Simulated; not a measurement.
# Stack of 1T-CdCl2 under 1T-ZnBr2, upper layer turned by 180° in a perpendicular field, part 2 of 2

Wanted: the out-of-plane response of the stack of 1T-CdCl2 under 1T-ZnBr2, upper layer turned by 180°. A positive field points along +c.

Plane-wave DFT, PBE-D3(BJ), built-in PAW.

So far. Step 2 (Relaxing the slab): The lattice constant a goes from 3.612 to 3.792 Å.

## Step 3: Atoms held, field 0, start network

A sawtooth potential applies the field, turning back in the middle of the vacuum. With the dipole correction the typed value is the field outside the slab. The induced dipole is small, so the SCF threshold is tight.

The cell differs from the one that the last finished run ended in (c 46.565 → 27.040 Å).

Contents of input.yaml:

```yaml
crystal:
  lattice:
    - [3.7917955218, 0.0, 0.0]
    - [-1.8958977609, 3.2837912479, 0.0]
    - [0.0, 0.0, 27.0402898403]
  atoms:
    - { symbol: Cl, position: [0.6666666667, 0.3333333333, 0.332836669] }
    - { symbol: Cd, position: [0.0, 0.0, 0.3877606025] }
    - { symbol: Cl, position: [0.3333333333, 0.6666666667, 0.4423940284] }
    - { symbol: Br, position: [0.6666666667, 0.3333333333, 0.5582459829] }
    - { symbol: Zn, position: [0.3333333333, 0.6666666667, 0.6125981776] }
    - { symbol: Br, position: [0.0, 0.0, 0.667163331] }
kpoints:
  mp_grid: { grid: [18, 18, 1] }
  band_path:
    path: [[0, 0, 0], [0.5, 0, 0], [0.33333333, 0.33333333, 0], [0, 0, 0]]
    npoints: 16
hamiltonian:
  xc: pbe
  dispersion: d3bj
scf:
  occupations: { method: fermi_dirac, width: 0.02585 }
  convergence: { dr2_threshold: 1.0e-10 }
efield:
  axis: 3
  dipole_correction: true
  ramp_position: 0.97
  ramp_width: 0.06
  amplitude: 0
output:
  dos: { projected: true, e_range: [-6, 5] }
  write_potential: true
  write_density: true
  volumetric_format: npy
  elf: true
```

Command:

```
> dft run input.yaml --threads 4 --pin off --max-ram 8192MiB --backend cpu --events-out ev --progress --plain --runs-dir out
```

Numbers of over 12 decimals in the logs are rounded to 6 here.

Log:

```text
[...]
Crystal: 6 atoms, lattice volume = 336.691 Å³
Basis set: ecut = 420 eV, 6583 PW (Γ)
Bands: 36, of which v1, the nominal top of the filled ones, is band 30 counted from 1 (29 counted from 0)
Symmetry: 6 space group operations
[...]
k-points: 37 of 324 (time reversal used)
[...]
SCF iter   1: F=—  HF=-19305.878795 eV  |F-HF|=—  |Δ(HF+E_count)|=         —  Δρ=5.49e-4  dr2=1.56e-3  ethr=1.77e-3  p=0.002 e·Å  D=1.11e-3 V/Å  ΔV_dip=-0.03 eV  dr2_dipole=3.51e-5  V_vac-E_F(+/−)=5.54/5.57 eV  ⟨swp⟩=14.7  Hψ=8439  notcnv=0
efield: sawtooth ramp at fractional position 0.9700 (set: `efield.ramp_position`, or a place that a band, a saddle search or an elastic batch's reference lends), width 0.0600; the density the first Hamiltonian is built on has a dipole p = 0.002 e·Å; the dipole correction subtracts the counter field D = 1.11e-3 V/Å, which shifts the + side's vacuum level by -0.03 eV against the − side's; the planar-averaged density in the ramp window peaks in size at 3.6e-6 e/Å³
[...]
SCF iter   2: F=—  HF=-19305.882584 eV  |F-HF|=—  |Δ(HF+E_count)|=   3.79e-3  Δρ=3.80e-4  dr2=9.10e-4  ethr=2.61e-6  p=0.000 e·Å  D=2.38e-4 V/Å  ΔV_dip=-0.01 eV  dr2_dipole=2.82e-8  V_vac-E_F(+/−)=5.54/5.55 eV  ⟨swp⟩=3.0  Hψ=3466  notcnv=0  defer=69
[...]
SCF iter  10: F=-19305.882703 eV  HF=-19305.882703 eV  |F-HF|=3.64e-12  |Δ(HF+E_count)|=  7.64e-11  Δρ=1.23e-7  dr2=6.87e-11  ethr=1.00e-12  p=0.000 e·Å  D=2.11e-4 V/Å  ΔV_dip=-0.01 eV  dr2_dipole=1.68e-12  V_vac-E_F(+/−)=5.51/5.51 eV  ⟨swp⟩=10.9  Hψ=5011  notcnv=0
SCF 1 converged in 10 iterations: F = -19305.882703 eV  dr2 = 6.87e-11
[...]
NSCF: frozen V_eff on 49 k-points
efield: sawtooth ramp at fractional position 0.9700 (kept from the solve that this one continues, or follows in the run), width 0.0600; the density the first Hamiltonian is built on has a dipole p = 0.000 e·Å; the dipole correction subtracts the counter field D = 2.11e-4 V/Å, which shifts the + side's vacuum level by -0.01 eV against the − side's; the planar-averaged density in the ramp window peaks in size at 2.8e-6 e/Å³
WARN: The output density's exchange-correlation potential varies sharply where the density is thin. Do not read a vacuum level from v_tot or v_xc, or from such a field of the output density. On a cell that repeats whose density bears no net charge and no dipole along the vacuum's axis use v_es (v_loc + v_h of the components); under efield.dipole_correction with no amplitude use v_es + v_field, which holds any externa [...]
SCF converged after 10 iterations
Free energy (F): -19305.882703 eV
[...]
Internal energy: -19305.882703 eV  (E = F + TS)
E sigma→0 (E₀):  -19305.882703 eV
Fermi energy:    -0.510801 eV
Dipole field:    D = 0.000210 V/Å  (p = 0.000390 e·Å, saw-weighted, corrected)
Work function:   Φ+ = 5.5064 eV   Φ− = 5.5121 eV
Levels:          The Fermi level and band energies are counted from a zero that moves with the ramp; work functions are not
[...]
--- Band table (eV; the first three rows and the last of 37) ---
  k-point 0: bands = [... 26 lower, -2.3904, -2.3904, -2.1283, -2.1283, 0.9982, 1.6790, 3.3946, 3.4465, ... 2 higher]
  k-point 1: bands = [... 26 lower, -2.5480, -2.4536, -2.2117, -2.1110, 1.1049, 1.7754, 3.5086, 3.5964, ... 2 higher]
  k-point 2: bands = [... 26 lower, -2.6541, -2.6010, -2.4540, -2.0931, 1.3688, 2.0048, 3.8112, 3.9633, ... 2 higher]
  k-point 36: bands = [... 26 lower, -3.3517, -3.3220, -2.6128, -2.5893, 2.2479, 2.3855, 5.3175, 5.3861, ... 2 higher]
```

Run time: 40 s. Hardware: 4 threads of Arm Neoverse N1, shared host; peak memory 0.92 GiB.

This step gave:

```
gap on the k-mesh                  : 3.091 eV
dipole along the normal            : 3.90e-4 e·Å
gap along the path                 : 3.090 eV
smallest direct gap along the path : 3.127 eV
ionisation energy, upper face      : 7.088 eV
electron affinity, upper face      : 3.997 eV
gap, the smaller of path and mesh  : 3.090 eV
```

Running mean over a fixed 2.7 Å (it still follows the layers) of the planar mean; the ramp of the sawtooth is left out. Table of electron's electrostatic potential energy less the Fermi level by z:

z (Å), electron's electrostatic potential energy less the Fermi level (eV) and a bar from the least value:
```
        4       5.51 ##############################
        5       5.51 ##############################
        6       5.50 ##############################
        7       5.06 #############################
        8       1.70 ####################
        9      -1.88 ##########
       10      -4.52 ###
       11      -4.53 ###
       12      -1.82 ##########
       13       1.31 ###################
       14       0.29 ################
       15      -3.15 #######
       16      -5.57 
       17      -5.47 
       18      -3.60 #####
       19       0.05 ###############
       20       4.76 ############################
       21       5.48 ##############################
       22       5.50 ##############################
       23       5.51 ##############################
```

The density of states has structure finer than the step of the table below, so its rows give means over 0.2 eV, whole bins alone (the curve runs from -6 to 3.48 eV). Peaks (eV: height): -5.59: 15.5, -3.82: 14.1, -2.72: 19.8, -2.66: 19.0, -2.55: 10.9, -1.97: 13.1, -1.81: 20.4.

Density of states against energy, zero at the Fermi level of the run, which the smearing sets inside the gap; means over each step:

```csv
energy (eV),density of states (states/eV a cell)
-5.8,0
-5.6,9.09
-5.4,5.59
-5.2,2.27
-5.0,3.27
-4.8,2.96
-4.6,3.86
-4.4,3.28
-4.2,4.58
-4.0,5.15
-3.8,8.11
-3.6,5.40
-3.4,5.74
-3.2,7.76
-3.0,5.83
-2.8,8.97
-2.6,10.4
-2.4,2.68
-2.2,5.03
-2.0,8.66
-1.8,7.83
-1.6,1.97
-1.4,0
-1.2,0
-1.0,0
-0.8,0
-0.6,0
-0.4,0
-0.2,0
0.0,0
0.2,0
0.4,0
0.6,0
0.8,0
1.0,0
1.2,0
1.4,0
1.6,0.193
1.8,0.275
2.0,1.09
2.2,1.68
2.4,3.45
2.6,6.80
2.8,6.65
3.0,9.6e-4
```

Projected DOS per atom over height of the atomic layer and energy from the Fermi level. Layers: Cl Cd Cl Br Zn Br from below.

Ten even steps from '_' (0.00 states/eV) to '@' (3.54 states/eV), each cell a mean:
```
____________
__::__..::..
..==....--..
________..__
____________
____________
____________
____________
____________
____________
____________
__________..
______@@__@@
..__..==__==
@@..@@::__--
==__--++__++
++__++::__::
==__==::__::
::__::::__::
::__::..__..
::..::::::::
....::__..__
```
Columns: height of the atomic layer (Å) from 9 to 18.0 (not evenly spaced); rows upwards: energy from the Fermi level (eV) from -5.96 to 3.49.

The electronic bands at the labelled points (eV, zero at the Fermi level of the run, which the smearing sets inside the gap):

```
  point  band 27  band 28  band 29  band 30  band 31  band 32  band 33  band 34
      Γ    -1.88    -1.88    -1.62    -1.62     1.51     2.19     3.91     3.96
halfway    -2.60    -2.50    -2.01    -1.63     2.52     2.71     4.68     4.97
      M    -2.70    -2.55    -1.96    -1.76     1.92     2.39     4.51     4.86
halfway    -2.82    -2.68    -2.12    -1.93     2.44     2.68     5.12     5.68
      K    -2.84    -2.81    -2.10    -2.08     2.76     2.90     5.83     5.90
halfway    -2.73    -2.43    -2.13    -1.82     2.69     2.88     5.36     5.44
      Γ    -1.88    -1.88    -1.62    -1.62     1.51     2.19     3.91     3.96
```

Valence density in the ca plane at fractional y = 0.000, with atoms of Cd and Br within 0.2 Å of it. It is the smooth field of the valence electrons, not physical close to the nuclei.

Ten steps, logarithmic in the rise over the least value, from '0' (0 e/Å³) to '9' (23 e/Å³), each cell a mean:
```
00000000000000000000014898520000000000000123
00000000000000000000012565310000000000000123
00000000000000000000111222111000000011100011
00000000000000000001111000111100000111111111
00000000000000000001111000111110000122211110
00000000000000000001111000111110000112111110
00000000000000000001111111111100000011111111
00000000000000000000012343210000000000000112
00000000000000000000014687410000000000000123
00000000000000000000015899620000000000000123
```
Columns run along c (16.0 Å, from fractional 0.06 to 0.66 of the cell), rows up along a (3.8 Å). Atoms in or near the plane, at fractional coordinates: Cd at (0.39, 0.00).

ELF in the ca plane at fractional y = 0.000, with atoms of Cd and Br within 0.2 Å of it. It is the smooth field of the valence electrons, not physical close to the nuclei.

Ten even steps from '0' (0.00) to '9' (0.90), each cell a mean:
```
00001368752100000000000037950289863100000000
00111135431110000011111015898899742000000000
13443112112343100145553112689987521000000000
36776410125776300368875211244442100000000000
57888620137887400378985211111000000000000000
46787520136887400378885211122211000000000000
24665211113565200256764111467765310000000000
01221123321222000023331114799998641000000000
00001256642100000000000026974699853100000000
00001369852100000000000037930189863100000000
```
Columns run along c (16.0 Å, from fractional 0.29 to 0.88 of the cell), rows up along a (3.8 Å). Atoms in or near the plane, at fractional coordinates: Cd at (0.39, 0.00), Br at (0.67, 0.00).

Electrostatic potential energy in the ca plane at fractional y = 0.000, with atoms of Cd and Br within 0.2 Å of it. With pseudopotentials it is smooth inside the atoms' cores, unlike the true potential.

Ten even steps from '0' (-25 eV) to '9' (5 eV), each cell a mean:
```
99999999999999999999861000158999999999999860
99999999999999999999874101478999999999999873
99999999999999999999887655788999999998888887
99999999999999999998888888888899999888887788
99999999999999999998888888888899999877777778
99999999999999999998888888888899999877777788
99999999999999999999888777888999999988888888
99999999999999999999886323578999999999998886
99999999999999999999872000268999999999999871
99999999999999999999861000058999999999999850
```
Columns run along c (16.0 Å, from fractional 0.06 to 0.66 of the cell; values clipped at the 3rd and 97th percentile), rows up along a (3.8 Å). Atoms in or near the plane, at fractional coordinates: Cd at (0.39, 0.00).

The gap is 3.09 eV, with the valence edge 7.09 eV and the conduction edge 4.00 eV under the upper vacuum level.

## Step 4: Atoms held, field 0.1 V/Å

input.yaml: that of step 3 with these lines changed.

```diff
@@ -26,7 +26,6 @@
   dipole_correction: true
-  ramp_position: 0.97
-  ramp_width: 0.06
-  amplitude: 0
+  ramp_position: 0.9593
+  ramp_width: 0.088
+  amplitude: 0.1
 output:
-  dos: { projected: true, e_range: [-6, 5] }
   write_potential: true
@@ -34,2 +33 @@
   volumetric_format: npy
-  elf: true
```

Log:

```text
[...]
Crystal: 6 atoms, lattice volume = 336.691 Å³
Basis set: ecut = 420 eV, 6583 PW (Γ)
Bands: 36, of which v1, the nominal top of the filled ones, is band 30 counted from 1 (29 counted from 0)
Symmetry: 6 space group operations
[...]
k-points: 37 of 324 (time reversal used)
[...]
k-point 0: bands = [... 26 lower, -2.3036, -2.3036, -2.0332, -2.0332, 0.9354, 1.7427, 3.3016, 3.5379, ... 2 higher]
  k-point 1: bands = [... 26 lower, -2.4619, -2.3660, -2.1178, -2.0169, 1.0372, 1.8441, 3.4139, 3.6889, ... 2 higher]
  k-point 2: bands = [... 26 lower, -2.5783, -2.5127, -2.3632, -2.0001, 1.2914, 2.0834, 3.7127, 4.0585, ... 2 higher]
  k-point 36: bands = [... 26 lower, -3.4432, -3.3971, -2.5138, -2.5120, 2.2959, 2.3388, 5.2615, 5.2941, ... 2 higher]
[key lines of the parts left out:]
SCF converged after 13 iterations
Free energy (F): -19305.885699 eV
Fermi energy:    -0.495922 eV
Dipole field:    D = 0.031993 V/Å  (p = 0.059529 e·Å, saw-weighted, corrected)
```

Run time: 43 s. Hardware: 4 threads; peak memory 0.9 GiB.

The dipole is 0.0595 e·Å, and the gap 2.935 eV.

## Step 5: Single point, field -0.1 V/Å

input.yaml: that of step 4 with these lines changed.

```diff
@@ -28,3 +28,3 @@
   ramp_width: 0.088
-  amplitude: 0.1
+  amplitude: -0.1
 output:
```

Log:

```text
[...]
Crystal: 6 atoms, lattice volume = 336.691 Å³
Basis set: ecut = 420 eV, 6583 PW (Γ)
Bands: 36, of which v1, the nominal top of the filled ones, is band 30 counted from 1 (29 counted from 0)
Symmetry: 6 space group operations
[...]
k-points: 37 of 324 (time reversal used)
[...]
k-point 0: bands = [... 26 lower, -2.4809, -2.4809, -2.2211, -2.2211, 1.0432, 1.6299, 3.3518, 3.4879, ... 2 higher]
  k-point 1: bands = [... 26 lower, -2.6355, -2.5441, -2.3039, -2.2035, 1.1565, 1.7196, 3.5012, 3.6020, ... 2 higher]
  k-point 2: bands = [... 26 lower, -2.7249, -2.6905, -2.5431, -2.1853, 1.4344, 1.9351, 3.8564, 3.9119, ... 2 higher]
  k-point 36: bands = [... 26 lower, -3.2630, -3.2445, -2.7139, -2.6614, 2.1561, 2.4746, 5.3458, 5.4767, ... 2 higher]
[key lines of the parts left out:]
SCF converged after 13 iterations
Free energy (F): -19305.885620 eV
Fermi energy:    -0.534065 eV
Dipole field:    D = -0.031563 V/Å  (p = -0.058728 e·Å, saw-weighted, corrected)
```

Wall time 43 s (4 threads); peak memory 0.91 GiB.

The dipole is -0.0587 e·Å, and the gap 3.227 eV.

## Step 6: Response, atoms held

This step: plane-wave DFT, PBE-D3(BJ), built-in PAW; response to a field along the normal, atoms held.

The dipoles give the slope, and the difference of two potentials shows where the field is screened.

Numbers from this step:

- equivalent conductor thickness p/(ε₀AE): 8.593 Å
- distance between the outer atoms: 9.040 Å

The dipole of the cell by applied field:

```
applied field (V/Å)  dipole of the cell (e·Å)
            -0.1000                   -0.0587
             0.0000                    3.9e-4
             0.1000                    0.0595
```

Local field over the applied field, running mean. From the potentials at -0.1 and 0.1 V/Å; running mean over 2.8 Å. Local field over applied field against z:

| z (Å) | local field over applied field |
| --- | --- |
| 4.5 | 1.000 |
| 5.0 | 0.998 |
| 5.5 | 0.994 |
| 6.0 | 0.981 |
| 6.5 | 0.945 |
| 7.0 | 0.861 |
| 7.5 | 0.732 |
| 8.0 | 0.584 |
| 8.5 | 0.441 |
| 9.0 | 0.323 |
| 9.5 | 0.240 |
| 10.0 | 0.199 |
| 10.5 | 0.189 |
| 11.0 | 0.201 |
| 11.5 | 0.243 |
| 12.0 | 0.314 |
| 12.5 | 0.392 |
| 13.0 | 0.445 |
| 13.5 | 0.456 |
| 14.0 | 0.424 |
| 14.5 | 0.348 |
| 15.0 | 0.261 |
| 15.5 | 0.194 |
| 16.0 | 0.157 |
| 16.5 | 0.142 |
| 17.0 | 0.150 |
| 17.5 | 0.180 |
| 18.0 | 0.244 |
| 18.5 | 0.353 |
| 19.0 | 0.500 |
| 19.5 | 0.658 |
| 20.0 | 0.804 |
| 20.5 | 0.911 |
| 21.0 | 0.967 |
| 21.5 | 0.989 |
| 22.0 | 0.997 |
| 22.5 | 0.999 |

Electrons, planar mean, per unit field. Table of induced electron density by z:

z (Å), induced electron density (e/Å³ per V/Å) and a bar from the least value:
```
      4.5    0.00000 ################
      5.0    0.00000 ################
      5.5    0.00002 ################
      6.0    0.00006 ################
      6.5    0.00020 ################
      7.0    0.00062 ##################
      7.5    0.00170 #######################
      8.0    0.00332 ##############################
      8.5    0.00262 ###########################
      9.0    0.00084 ###################
      9.5   -0.00020 ###############
     10.0   -0.00081 ############
     10.5    0.00004 ################
     11.0    0.00080 ###################
     11.5    0.00010 ################
     12.0   -0.00092 ############
     12.5   -0.00261 ####
     13.0   -0.00236 #####
     13.5    0.00034 #################
     14.0    0.00277 ############################
     14.5    0.00246 ##########################
     15.0    0.00104 ####################
     15.5   -0.00001 ################
     16.0   -0.00140 #########
     16.5   -0.00017 ###############
     17.0    0.00128 #####################
     17.5    0.00051 ##################
     18.0   -0.00083 ############
     18.5   -0.00192 #######
     19.0   -0.00358 
     19.5   -0.00238 #####
     20.0   -0.00100 ###########
     20.5   -0.00036 ##############
     21.0   -0.00012 ###############
     21.5   -0.00004 ###############
     22.0   -0.00001 ################
     22.5    0.00000 ################
```

The smaller of the gaps on the path and on the k-mesh, counted as 0 under 0.03 eV; in a wide-gap layer a fall can come from a state in the tilted vacuum. The gap by applied field:

| applied field (V/Å) | gap (eV) |
| --- | --- |
| -0.1000 | 3.23 |
| 0.0000 | 3.09 |
| 0.1000 | 2.93 |

By hand: between -0.1 and 0.1 V/Å the dipole changes by 0.1183 e·Å, a slope of 0.5913 e·Å²/V. A perfect conductor of thickness t has p = ε₀AEt, so t = 180.95 × 0.5913 / 12.451 = 8.59 Å (e/ε₀ = 180.95 V·Å, A in Å²).

The induced dipole is that of a conductor 8.59 Å thick.

## Step 7: What came out

| Quantity | Value |
| --- | --- |
| gap without field | 3.09 eV |
| ionisation energy, upper face | 7.09 eV |
| electron affinity, upper face | 4.00 eV |
| equivalent conductor thickness, atoms held | 8.59 Å |

In words: The induced dipole equals that of a perfect conductor 8.59 Å thick, while the outer atoms lie 9.04 Å apart; an out-of-plane ε follows only once a thickness t is chosen, by 1 − 1/ε = 8.59 Å / t. The gap goes from 3.09 eV to 3.23 eV at -0.1 V/Å. With the field reversed the gap is 2.93 eV at 0.1 V/Å. Semilocal functionals give gaps that are too small, and excitons are not included. Spin-orbit coupling is left out, which matters for the bands of elements this heavy.

[Logs are printed without paths, hosts, clocks, repeated set-up lines and the standing remarks that a program may print on its own settings, such as how far it seeks lower states.]

[Hosts, paths, dates, database ids (printed as entryN), source tags and the programs' standing remarks are cut or masked in the printed files.]

[Maps of the electrostatic potential energy from the program leave out the sawtooth potential of an applied field or a dipole correction, so their vacuum need not be flat; planar profiles and work functions include it.]

[The density of states shown here was stored with 400 of the rows of the run's finer table, so its peaks can read low, often by over a quarter, or be missed, and its means over a window can be off by a tenth or more.]
